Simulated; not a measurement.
# Straining H2CClF (P2_1): density functionals against G0W0, part 2 of 3

Wanted: gap changes of H2CClF (P2_1) under several strains (per length; ions relaxed at each).

A semilocal functional, HSE06 and G0W0, plane waves, PAW. Known limits of the many-body steps: not at the basis limit; coarse k mesh.

So far. Step 9 (Hydrostatic -0.5 %: G0W0): The gap on the mesh goes from 6.00 eV to 10.00 eV, a correction of +3.99 eV. Between the two edge states, bare exchange in place of the xc potential would open the gap by 10.43 eV, and correlation takes back 6.43 eV. Step 10 (Hydrostatic -0.5 %: HSE06): The gap stands +1.76 eV against PBE.

## 12. Hydrostatic +1.5 %: PBE

Contents of input.yaml:

```yaml
crystal:
  lattice:
    - [5.095909, 0.0, 0.0]
    - [0.0, 4.2099155, 0.0]
    - [-2.1460336077, 0.0, 6.5252790669]
  atoms:
    - { symbol: H, position: [0.276514006, 0.3848875676, 0.1514239549] }
    - { symbol: H, position: [0.723485994, 0.8848875676, 0.8485760451] }
    - { symbol: H, position: [0.5640159636, 0.116602793, 0.2719719389] }
    - { symbol: H, position: [0.4359840364, 0.616602793, 0.7280280611] }
    - { symbol: C, position: [0.3421917739, 0.1407949279, 0.1945188262] }
    - { symbol: C, position: [0.6578082261, 0.6407949279, 0.8054811738] }
    - { symbol: Cl, position: [0.1657419722, 0.00530966, 0.3666103965] }
    - { symbol: Cl, position: [0.8342580278, 0.50530966, 0.6333896035] }
    - { symbol: F, position: [0.268793288, 0.9529050516, 0.0209740015] }
    - { symbol: F, position: [0.731206712, 0.4529050516, 0.9790259985] }
kpoints:
  mp_grid: { grid: [6, 6, 4] }
  band_path:
    path:
      - [0.0, 0.0, 0.0]
      - [0.0, 0.5, 0.0]
      - [0.0, 0.5, 0.5]
      - [0.0, 0.0, 0.5]
      - [-0.5, 0.0, 0.5]
      - [-0.5, 0.5, 0.5]
      - [-0.5, 0.5, 0.0]
      - [-0.5, 0.0, 0.0]
      - [-0.5, 0.45, 0.0]
    npoints: 1
hamiltonian:
  xc: pbe
  pseudopotentials: { kind: paw, paw: { folder: soft_1 } }
scf:
  occupations: { method: fermi_dirac, width: 0.02 }
  n_extra_bands: 7
output:
  eigenvalues: true
  forces: true
  stress: true
```

Command:

```sh
$ dft run input.yaml --threads 2 --pin off --max-ram 92160MiB --backend cuda --events-out ev --progress --plain --runs-dir out --devices 1 --max-vram 13GiB
```

Run time: 8.8 s. Hardware: 1 × NVIDIA H100 80GB HBM3 (shared by 6 runs) with 2 threads of AMD EPYC 7R13 (Zen 3), shared host; peak memory 0.97 GiB; 8.2 s of CPU time.

This step gave:

* pressure: 0.9281 GPa
* gap: 5.997 eV
* valence top at: k = (-0.500, 0.450, 0.000)
* conduction bottom at: Y_2
* least direct gap: 6.039 eV

The gap is indirect, with the least direct gap 0.04 eV higher.

## 13. Hydrostatic +1.5 %: G0W0

This step: G0W0 on PBE, plane waves, PAW; PAW set soft_1.

input.yaml, the sections that differ from step 12:

```yaml
kpoints:
  mp_grid: { grid: [4, 4, 2] }
scf:
  occupations: { method: fixed }
gw:
  n_empty_bands: 503
  ecut_chi: 140
  qp_bands: [v3, c3]
  qp_kpoints: band_edges
  screening: { model: contour_deformation }
# crystal, hamiltonian: as in step 12
# output: removed
```

The job ended after 33 s (1 × NVIDIA H100 80GB HBM3 (shared by 6 runs) with 2 threads; peak memory 2.2 GiB; 48 s of CPU time).

Numbers from this step:

```yaml
bands_summed: 523
rpa_eps_infinity_on_this_mesh_eigenvalues: 1.942, 1.968, 2.270
plane_waves_in_the_screening_matrix: 529
g0w0_gap_on_the_mesh: 10.10 eV
k_of_the_valence_top: -0.5, -0.5, -0.5
k_of_the_conduction_bottom: -0.5, 0, 0
starting_gap_on_the_mesh: 5.999 eV
least_direct_g0w0_gap_on_the_computed_points: 10.14 eV
```

The gap on the mesh goes from 6.00 eV to 10.10 eV, a correction of +4.10 eV. Between the two edge states, bare exchange in place of the xc potential would open the gap by 10.33 eV, and correlation takes back 6.23 eV.

## 14. Hydrostatic +1.5 %: HSE06

This step: DFT, HSE06, plane waves, PAW; PAW set soft_1.

Changes to input.yaml since step 13:

```diff
@@ -18,4 +18,16 @@
   mp_grid: { grid: [4, 4, 2] }
+  band_path:
+    path:
+      - [0.0, 0.0, 0.0]
+      - [0.0, 0.5, 0.0]
+      - [0.0, 0.5, 0.5]
+      - [0.0, 0.0, 0.5]
+      - [-0.5, 0.0, 0.5]
+      - [-0.5, 0.5, 0.5]
+      - [-0.5, 0.5, 0.0]
+      - [-0.5, 0.0, 0.0]
+      - [-0.5, 0.45, 0.0]
+    npoints: 1
 hamiltonian:
-  xc: pbe
+  xc: hse06
   pseudopotentials: { kind: paw, paw: { folder: soft_1 } }
@@ -23,7 +35,4 @@
   occupations: { method: fixed }
-gw:
-  n_empty_bands: 503
-  ecut_chi: 140
-  qp_bands: [v3, c3]
-  qp_kpoints: band_edges
-  screening: { model: contour_deformation }
+  n_extra_bands: 7
+output:
+  eigenvalues: true
```

Run time: 22 s. Hardware: 1 × NVIDIA H100 80GB HBM3 (shared by 6 runs) with 2 threads; peak memory 1.3 GiB; 25 s of CPU time.

This step gave:

| Item | Value |
| --- | --- |
| gap | 7.743 eV |
| valence top at | E |
| conduction bottom at | Y_2 |
| least direct gap | 7.767 eV |

The gap stands +1.75 eV against PBE, and the valence top moves to (-0.500, 0.500, 0.500).

## 15. Uniaxial along z +4.0 %: relaxing the ions

This step: DFT, PBE, plane waves, PAW; PAW set soft_1.

The cell differs from the one that the last finished run ended in (a 5.096 → 5.021 Å, b 4.210 → 4.148 Å, c 6.869 → 7.012 Å, β 108.2 → 107.5°).

Contents of input.yaml:

```yaml
crystal:
  lattice:
    - [5.0206, 0.0, 0.0]
    - [0.0, 4.1477, 0.0]
    - [-2.1143188253, 0.0, 6.6860002262]
  atoms:
    - { symbol: H, position: [0.2844599812, 0.3914798997, 0.1554950368] }
    - { symbol: H, position: [0.7155400188, 0.8914798997, 0.8445049632] }
    - { symbol: H, position: [0.5703338241, 0.1082810285, 0.2707739686] }
    - { symbol: H, position: [0.4296661759, 0.6082810285, 0.7292260314] }
    - { symbol: C, position: [0.3455803542, 0.1409108762, 0.1943099806] }
    - { symbol: C, position: [0.6544196458, 0.6409108762, 0.8056900194] }
    - { symbol: Cl, position: [0.1664256036, 0.0017027134, 0.3683328175] }
    - { symbol: Cl, position: [0.8335743964, 0.5017027134, 0.6316671825] }
    - { symbol: F, position: [0.2641107679, 0.9581254822, 0.0147867764] }
    - { symbol: F, position: [0.7358892321, 0.4581254822, 0.9852132236] }
kpoints:
  mp_grid: { grid: [4, 6, 4] }
hamiltonian:
  xc: pbe
  pseudopotentials: { kind: paw, paw: { folder: soft_1 } }
scf:
  occupations: { method: fermi_dirac, width: 0.02 }
relax:
  f_tol: 0.01
output:
  write_density: true
  write_potential: true
  elf: true
  volumetric_format: npy
```

The job ended after 14 s (1 × NVIDIA H100 80GB HBM3 (shared by 6 runs) with 2 threads; peak memory 1 GiB).

The steps of the relaxation:

| step | energy less that of the first step (eV) | largest force component (eV/Å) |
| --- | --- | --- |
| 1 | 0.0000 | 1.1637 |
| 2 | -0.0690 | 0.4645 |
| 3 | -0.0812 | 0.1380 |
| 4 | -0.0846 | 0.0911 |
| 5 | -0.0861 | 0.0382 |
| 6 | -0.0865 | 0.0286 |
| 7 | -0.0866 | 0.0094 |
| 8 | -0.0866 | 0.0094 |

Forces are held to the 2 operations that the run works with; a distortion that breaks them can't arise in this run.

The atoms that moved most (Å):

| atom | dx | dy | dz | length |
| --- | --- | --- | --- | --- |
| F10 | -0.009 | -0.022 | -0.071 | 0.075 |
| F9 | 0.009 | -0.022 | 0.071 | 0.075 |
| H1 | -0.054 | -0.011 | -0.003 | 0.055 |
| H2 | 0.054 | -0.011 | 0.003 | 0.055 |
| H4 | 0.019 | 0.044 | 0.003 | 0.048 |
| H3 | -0.019 | 0.044 | -0.003 | 0.048 |
| Cl7 | -0.007 | -0.015 | -0.027 | 0.032 |
| Cl8 | 0.007 | -0.015 | 0.027 | 0.032 |

Final coordinates:

```cif
data_structure
_symmetry_space_group_name_H-M 'P 1'
_symmetry_Int_Tables_number 1
_cell_length_a 5.0206
_cell_length_b 4.1477
_cell_length_c 7.0123
_cell_angle_alpha 90.000
_cell_angle_beta 107.549
_cell_angle_gamma 90.000
_cell_volume 139.23
loop_
_atom_site_label
_atom_site_type_symbol
_atom_site_fract_x
_atom_site_fract_y
_atom_site_fract_z
_atom_site_occupancy
H1 H 0.27357 0.38895 0.15500 1
H2 H 0.72643 0.88895 0.84500 1
H3 H 0.56638 0.11900 0.27026 1
H4 H 0.43362 0.61900 0.72974 1
C5 C 0.34208 0.14161 0.19573 1
C6 C 0.65792 0.64161 0.80427 1
Cl7 Cl 0.16331 0.99807 0.36431 1
Cl8 Cl 0.83669 0.49807 0.63569 1
F9 F 0.27045 0.95288 0.02546 1
F10 F 0.72955 0.45288 0.97454 1
```

## 16. Uniaxial along z +4.0 %: PBE

Contents of input.yaml:

```yaml
crystal:
  lattice:
    - [5.0206, 0.0, 0.0]
    - [0.0, 4.1477, 0.0]
    - [-2.1143188253, 0.0, 6.6860002262]
  atoms:
    - { symbol: H, position: [0.2735707245, 0.3889461892, 0.1550007486] }
    - { symbol: H, position: [0.7264292755, 0.8889461892, 0.8449992514] }
    - { symbol: H, position: [0.5663799543, 0.1189996532, 0.2702605248] }
    - { symbol: H, position: [0.4336200457, 0.6189996532, 0.7297394752] }
    - { symbol: C, position: [0.3420764184, 0.1416075453, 0.1957271982] }
    - { symbol: C, position: [0.6579235816, 0.6416075453, 0.8042728018] }
    - { symbol: Cl, position: [0.1633127779, -0.0019348748, 0.3643053544] }
    - { symbol: Cl, position: [0.8366872221, 0.4980651252, 0.6356946456] }
    - { symbol: F, position: [0.2704493145, 0.9528814871, 0.0254621333] }
    - { symbol: F, position: [0.7295506855, 0.4528814871, 0.9745378667] }
kpoints:
  mp_grid: { grid: [6, 6, 4] }
  band_path:
    path:
      - [0.0, 0.0, 0.0]
      - [0.0, 0.5, 0.0]
      - [0.0, 0.5, 0.5]
      - [0.0, 0.0, 0.5]
      - [-0.5, 0.0, 0.5]
      - [-0.5, 0.5, 0.5]
      - [-0.5, 0.5, 0.0]
      - [-0.5, 0.0, 0.0]
      - [-0.5, 0.45, 0.0]
    npoints: 1
hamiltonian:
  xc: pbe
  pseudopotentials: { kind: paw, paw: { folder: soft_1 } }
scf:
  occupations: { method: fermi_dirac, width: 0.02 }
  n_extra_bands: 7
output:
  eigenvalues: true
  forces: true
  stress: true
```

Wall time 6.3 s (1 × NVIDIA H100 80GB HBM3 (shared by 6 runs) with 2 threads); peak memory 0.94 GiB.

Numbers from this step:

```yaml
pressure: 0.9759 GPa
gap: 5.975 eV
valence_top_at: k = (-0.500, 0.450, 0.000)
conduction_bottom_at: Y_2
least_direct_gap: 6.020 eV
```

The gap is indirect, with the least direct gap 0.04 eV higher.

## 17. Uniaxial along z +4.0 %: G0W0

This step: G0W0 on PBE, plane waves, PAW; PAW set soft_1.

input.yaml, the sections that differ from step 16:

```yaml
kpoints:
  mp_grid: { grid: [4, 4, 2] }
scf:
  occupations: { method: fixed }
gw:
  n_empty_bands: 503
  ecut_chi: 140
  qp_bands: [v3, c3]
  qp_kpoints: band_edges
  screening: { model: contour_deformation }
# crystal, hamiltonian: as in step 16
# output: removed
```

Run time: 28 s. Hardware: 1 × NVIDIA H100 80GB HBM3 (shared by 6 runs) with 2 threads; peak memory 2.2 GiB.

This step gave:

- bands summed: 523
- RPA ε∞ on this mesh (eigenvalues): 1.945, 1.979, 2.282
- plane waves in the screening matrix: 523
- G0W0 gap on the mesh: 10.06 eV
- k of the valence top: -0.5, -0.5, 0
- k of the conduction bottom: -0.5, 0, 0
- starting gap on the mesh: 5.979 eV
- least direct G0W0 gap on the computed points: 10.10 eV

The gap on the mesh goes from 5.98 eV to 10.06 eV, a correction of +4.09 eV. Between the two edge states, bare exchange in place of the xc potential would open the gap by 10.36 eV, and correlation takes back 6.28 eV.

## 18. Uniaxial along z +4.0 %: HSE06

This step: DFT, HSE06, plane waves, PAW; PAW set soft_1.

Changes to input.yaml since step 17:

```diff
@@ -18,4 +18,16 @@
   mp_grid: { grid: [4, 4, 2] }
+  band_path:
+    path:
+      - [0.0, 0.0, 0.0]
+      - [0.0, 0.5, 0.0]
+      - [0.0, 0.5, 0.5]
+      - [0.0, 0.0, 0.5]
+      - [-0.5, 0.0, 0.5]
+      - [-0.5, 0.5, 0.5]
+      - [-0.5, 0.5, 0.0]
+      - [-0.5, 0.0, 0.0]
+      - [-0.5, 0.45, 0.0]
+    npoints: 1
 hamiltonian:
-  xc: pbe
+  xc: hse06
   pseudopotentials: { kind: paw, paw: { folder: soft_1 } }
@@ -23,7 +35,8 @@
   occupations: { method: fixed }
-gw:
-  n_empty_bands: 503
-  ecut_chi: 140
-  qp_bands: [v3, c3]
-  qp_kpoints: band_edges
-  screening: { model: contour_deformation }
+  n_extra_bands: 7
+output:
+  eigenvalues: true
+  write_density: true
+  write_potential: true
+  elf: true
+  volumetric_format: npy
```

Wall time 24 s (1 × NVIDIA H100 80GB HBM3 (shared by 6 runs) with 2 threads); peak memory 1.3 GiB.

This step gave:

* gap: 7.723 eV
* valence top at: k = (-0.500, 0.450, 0.000)
* conduction bottom at: Y_2
* least direct gap: 7.748 eV

The gap stands +1.75 eV against PBE.

## 19. Biaxial in xy -2.0 %: relaxing the ions

This step: DFT, PBE, plane waves, PAW; PAW set soft_1.

The cell differs from the one that the last finished run ended in (a 5.021 → 4.920 Å, b 4.148 → 4.065 Å, c 7.012 → 6.755 Å, β 107.5 → 107.9°).

Contents of input.yaml:

```yaml
crystal:
  lattice:
    - [4.920188, 0.0, 0.0]
    - [0.0, 4.064746, 0.0]
    - [-2.0720324488, 0.0, 6.4288463713]
  atoms:
    - { symbol: H, position: [0.2844599812, 0.3914798997, 0.1554950368] }
    - { symbol: H, position: [0.7155400188, 0.8914798997, 0.8445049632] }
    - { symbol: H, position: [0.5703338241, 0.1082810285, 0.2707739686] }
    - { symbol: H, position: [0.4296661759, 0.6082810285, 0.7292260314] }
    - { symbol: C, position: [0.3455803542, 0.1409108762, 0.1943099806] }
    - { symbol: C, position: [0.6544196458, 0.6409108762, 0.8056900194] }
    - { symbol: Cl, position: [0.1664256036, 0.0017027134, 0.3683328175] }
    - { symbol: Cl, position: [0.8335743964, 0.5017027134, 0.6316671825] }
    - { symbol: F, position: [0.2641107679, 0.9581254822, 0.0147867764] }
    - { symbol: F, position: [0.7358892321, 0.4581254822, 0.9852132236] }
kpoints:
  mp_grid: { grid: [4, 6, 4] }
hamiltonian:
  xc: pbe
  pseudopotentials: { kind: paw, paw: { folder: soft_1 } }
scf:
  occupations: { method: fermi_dirac, width: 0.02 }
relax:
  f_tol: 0.01
```

Wall time 11 s (1 × NVIDIA H100 80GB HBM3 (shared by 6 runs) with 2 threads); peak memory 0.97 GiB.

Step by step:

| step | energy less that of the first step (eV) | largest force component (eV/Å) |
| --- | --- | --- |
| 1 | 0.0000 | 0.7021 |
| 2 | -0.0345 | 0.2019 |
| 3 | -0.0375 | 0.0588 |
| 4 | -0.0366 | 0.1252 |
| 5 | -0.0391 | 0.0444 |
| 6 | -0.0401 | 0.0230 |
| 7 | -0.0403 | 0.0163 |
| 8 | -0.0402 | 0.0130 |
| 9 | -0.0403 | 0.0163 |
| 10 | -0.0402 | 0.0135 |
| 11 | -0.0403 | 0.0033 |

Relaxation steps 4, 8, 10 were tried and not accepted.

The run keeps the 2 symmetry operations that it works with, so distortions that break them were not tested.

The atoms that moved most (Å):

| atom | dx | dy | dz | length |
| --- | --- | --- | --- | --- |
| H1 | 0.019 | 0.031 | 0.036 | 0.051 |
| H2 | -0.019 | 0.031 | -0.036 | 0.051 |
| H3 | 0.039 | -0.027 | -0.017 | 0.051 |
| H4 | -0.039 | -0.027 | 0.017 | 0.051 |
| F9 | -0.011 | 0.022 | -0.020 | 0.032 |
| F10 | 0.011 | 0.022 | 0.020 | 0.032 |
| Cl7 | -0.001 | -0.028 | 0.001 | 0.028 |
| Cl8 | 0.001 | -0.028 | -0.001 | 0.028 |

## 20. Biaxial in xy -2.0 %: PBE

Contents of input.yaml:

```yaml
crystal:
  lattice:
    - [4.920188, 0.0, 0.0]
    - [0.0, 4.064746, 0.0]
    - [-2.0720324488, 0.0, 6.4288463713]
  atoms:
    - { symbol: H, position: [0.2906065697, 0.3992000413, 0.1611451841] }
    - { symbol: H, position: [0.7093934303, 0.8992000413, 0.8388548159] }
    - { symbol: H, position: [0.5771436384, 0.1015226723, 0.268152758] }
    - { symbol: H, position: [0.4228563616, 0.6015226723, 0.731847242] }
    - { symbol: C, position: [0.348685855, 0.1413563817, 0.1946253876] }
    - { symbol: C, position: [0.651314145, 0.6413563817, 0.8053746124] }
    - { symbol: Cl, position: [0.1662622629, -0.0051833618, 0.3685403124] }
    - { symbol: Cl, position: [0.8337377371, 0.4948166382, 0.6314596876] }
    - { symbol: F, position: [0.2605136246, 0.9636042666, 0.0117078867] }
    - { symbol: F, position: [0.7394863754, 0.4636042666, 0.9882921133] }
kpoints:
  mp_grid: { grid: [6, 6, 4] }
  band_path:
    path:
      - [0.0, 0.0, 0.0]
      - [0.0, 0.5, 0.0]
      - [0.0, 0.5, 0.5]
      - [0.0, 0.0, 0.5]
      - [-0.5, 0.0, 0.5]
      - [-0.5, 0.5, 0.5]
      - [-0.5, 0.5, 0.0]
      - [-0.5, 0.0, 0.0]
      - [-0.5, 0.45, 0.0]
    npoints: 1
hamiltonian:
  xc: pbe
  pseudopotentials: { kind: paw, paw: { folder: soft_1 } }
scf:
  occupations: { method: fermi_dirac, width: 0.02 }
  n_extra_bands: 7
output:
  eigenvalues: true
  forces: true
  stress: true
```

The job ended after 4.8 s (1 × NVIDIA H100 80GB HBM3 (shared by 6 runs) with 2 threads; peak memory 0.94 GiB; 4.9 s of CPU time).

Numbers from this step:

```yaml
pressure: 1.786 GPa
gap: 5.985 eV
valence_top_at: k = (-0.500, 0.450, 0.000)
conduction_bottom_at: Y_2
least_direct_gap: 6.050 eV
```

The gap is indirect, with the least direct gap 0.06 eV higher.

## 21. Biaxial in xy -2.0 %: G0W0

This step: G0W0 on PBE, plane waves, PAW; PAW set soft_1.

input.yaml, the sections that differ from step 20:

```yaml
kpoints:
  mp_grid: { grid: [4, 4, 2] }
scf:
  occupations: { method: fixed }
gw:
  n_empty_bands: 503
  ecut_chi: 140
  qp_bands: [v3, c3]
  qp_kpoints: band_edges
  screening: { model: contour_deformation }
# crystal, hamiltonian: as in step 20
# output: removed
```

The job ended after 30 s (1 × NVIDIA H100 80GB HBM3 (shared by 6 runs) with 2 threads; peak memory 2.1 GiB; 41 s of CPU time).

This step gave:

```yaml
bands_summed: 523
rpa_eps_infinity_on_this_mesh_eigenvalues: 2.051, 2.080, 2.419
plane_waves_in_the_screening_matrix: 479
g0w0_gap_on_the_mesh: 9.931 eV
k_of_the_valence_top: -0.5, -0.5, 0
k_of_the_conduction_bottom: -0.5, 0, 0
starting_gap_on_the_mesh: 5.988 eV
least_direct_g0w0_gap_on_the_computed_points: 9.994 eV
```

The gap on the mesh goes from 5.99 eV to 9.93 eV, a correction of +3.94 eV. Between the two edge states, bare exchange in place of the xc potential would open the gap by 10.44 eV, and correlation takes back 6.50 eV.

## 22. Biaxial in xy -2.0 %: HSE06

This step: DFT, HSE06, plane waves, PAW; PAW set soft_1.

Changes to input.yaml since step 21:

```diff
@@ -18,4 +18,16 @@
   mp_grid: { grid: [4, 4, 2] }
+  band_path:
+    path:
+      - [0.0, 0.0, 0.0]
+      - [0.0, 0.5, 0.0]
+      - [0.0, 0.5, 0.5]
+      - [0.0, 0.0, 0.5]
+      - [-0.5, 0.0, 0.5]
+      - [-0.5, 0.5, 0.5]
+      - [-0.5, 0.5, 0.0]
+      - [-0.5, 0.0, 0.0]
+      - [-0.5, 0.45, 0.0]
+    npoints: 1
 hamiltonian:
-  xc: pbe
+  xc: hse06
   pseudopotentials: { kind: paw, paw: { folder: soft_1 } }
@@ -23,7 +35,8 @@
   occupations: { method: fixed }
-gw:
-  n_empty_bands: 503
-  ecut_chi: 140
-  qp_bands: [v3, c3]
-  qp_kpoints: band_edges
-  screening: { model: contour_deformation }
+  n_extra_bands: 7
+output:
+  eigenvalues: true
+  write_density: true
+  write_potential: true
+  elf: true
+  volumetric_format: npy
```

Run time: 25 s. Hardware: 1 × NVIDIA H100 80GB HBM3 (shared by 6 runs) with 2 threads; peak memory 1.3 GiB; 23 s of CPU time.

Numbers from this step:

```
gap                  : 7.747 eV
valence top at       : k = (-0.500, 0.450, 0.000)
conduction bottom at : Y_2
least direct gap     : 7.791 eV
```

The gap stands +1.76 eV against PBE.

(Part 2 of 3 ends here.)

[Paths, hosts, dates, memory and timing lines, banners, echoed tables and standing remarks are left out of the program output.]

[Logs are printed without paths, hosts, clocks, repeated set-up lines and the standing remarks that a program may print on its own settings, such as how far it seeks lower states.]

[Runs of the session that timed out or met a known fault of the program may be left out.]

[Cells called generated may have been cut or substituted from an entry of the Crystallography Open Database or the Materials Project.]

[Hosts, paths, dates, database ids (printed as entryN), source tags and the programs' standing remarks are cut or masked in the printed files.]
